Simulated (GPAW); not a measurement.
# Calculated records

```cif
data_tage2p4
_symmetry_space_group_name_H-M 'P 1'
_symmetry_Int_Tables_number 1
_cell_length_a 3.6198
_cell_length_b 3.6198
_cell_length_c 27.7303
_cell_angle_alpha 90.000
_cell_angle_beta 90.000
_cell_angle_gamma 120.000
_cell_volume 314.68
loop_
_atom_site_label
_atom_site_type_symbol
_atom_site_fract_x
_atom_site_fract_y
_atom_site_fract_z
_atom_site_occupancy
P1 P 0.00000 0.00000 0.32455 1
Ge2 Ge 0.33333 0.66667 0.36328 1
P3 P 0.33333 0.66667 0.44854 1
Ta4 Ta 0.00000 0.00000 0.50000 1
P5 P 0.33333 0.66667 0.55146 1
Ge6 Ge 0.33333 0.66667 0.63672 1
P7 P 0.00000 0.00000 0.67545 1
_calc_subject 'Screening of a field by TaGe2P4 monolayer'
_calc_method 'GPAW, PAW setups; slab in vacuum (and 2 further levels or steps)'
_calc_program 'GPAW 26.7.0'
_calc_settings_of_one_run 'mode pw, cutoff 400 eV, PBE, k mesh (9, 9), fermi-dirac smearing, smearing width 0.05 eV, nbands 200, dipole on, probe 6.8 Å, vac 9 Å, collinear spin, starting moments 0 0 0 1 0 0 0 μB'
_calc_cost '9 runs, 2.5 h in all on 1 thread of Arm Neoverse V1, shared host (the runs of this entry)'
_calc_notes 'One magnetic start was tried; another order may lie lower. The layer’s cell and atoms come from the relaxation; spin-orbit coupling and temperature are left out.'
_calc_work_function_both_faces '5.39 eV'
_calc_dipole_along_the_normal '0.0020 e Å, near the numerical noise'
_calc_induced_dipole_per_field '0.739 e Å per V/Å'
_calc_out_of_plane_polarisability_per_area_alpha_eps_0_a '11.8 Å'
```

[Logs are printed without paths, hosts, clocks, repeated set-up lines and the standing remarks that a program may print on its own settings, such as how far it seeks lower states.]

[Hosts, paths, dates, database ids (printed as entryN), source tags and the programs' standing remarks are cut or masked in the printed files.]
